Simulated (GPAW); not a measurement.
Planning a run of GPAW 26.7.0 on Zn2CdS3 (ordered alloy, started on the zincblende lattice) (P3m1). The input:

The structure was built from a prototype and need not be the compound's stable phase.

```python
import json
import numpy as np
from gpaw.mpi import world
from gpaw.response.g0w0 import G0W0

gw = G0W0('full.gpw',
    filename='gw',
    kpts=[0],
    bands=(25, 29),
    ecut=39,
    nbands=66,
    integrate_gamma='WS',
    ppa=True)
gw.calculate()
res = {mode: {k: v for k, v in r.items() if k != 'sigma_eskwn'}
       for mode, r in gw.all_results.items()}

if world.rank == 0:
    with open('result.json', 'w') as f:
        json.dump(res, f, default=lambda x: x.tolist())
```

```sh
mpirun -n 4 gpaw python run.py
```

The stored states that it reads are on a 3×3×2 mesh. Symmetry: P3m1, No. 156, trigonal system. The conventional cell has a = 3.832 Å, b = 3.832 Å, c = 9.505 Å, α = 90.00°, β = 90.00°, γ = 120.00°. Nearest to Zn lie 4 S at 2.28 to 2.32 Å. S has 4 Zn at 2.29 to 2.32 Å nearest. Nearest to Zn lie 4 S at 2.29 to 2.33 Å. Nearest to S lie 3 Zn at 2.33 Å and 1 Cd at 2.47 Å. Nearest to Cd lie 4 S at 2.44 to 2.47 Å. Nearest to S lie 1 Zn at 2.28 Å and 3 Cd at 2.44 Å. Farther neighbours and most contacts between anions are not listed.

Question: Estimate wall time and host memory on 4 MPI ranks of Arm Neoverse V1, shared host.

It took 19 s; on shared hardware allow 9.3 s to 37 s. Peak host memory was 1.8 GiB.

The screening grows as filled bands × empty bands × pairs of k points, times the square of the screening basis for the matrix.

[Paths, hosts, dates, memory and timing lines, banners, echoed tables and standing remarks are left out of the program output.]

[Logs are printed without paths, hosts, clocks, repeated set-up lines and the standing remarks that a program may print on its own settings, such as how far it seeks lower states.]

[Runs of the session that timed out or met a known fault of the program may be left out.]

[Hosts, paths, dates, database ids (printed as entryN), source tags and the programs' standing remarks are cut or masked in the printed files.]
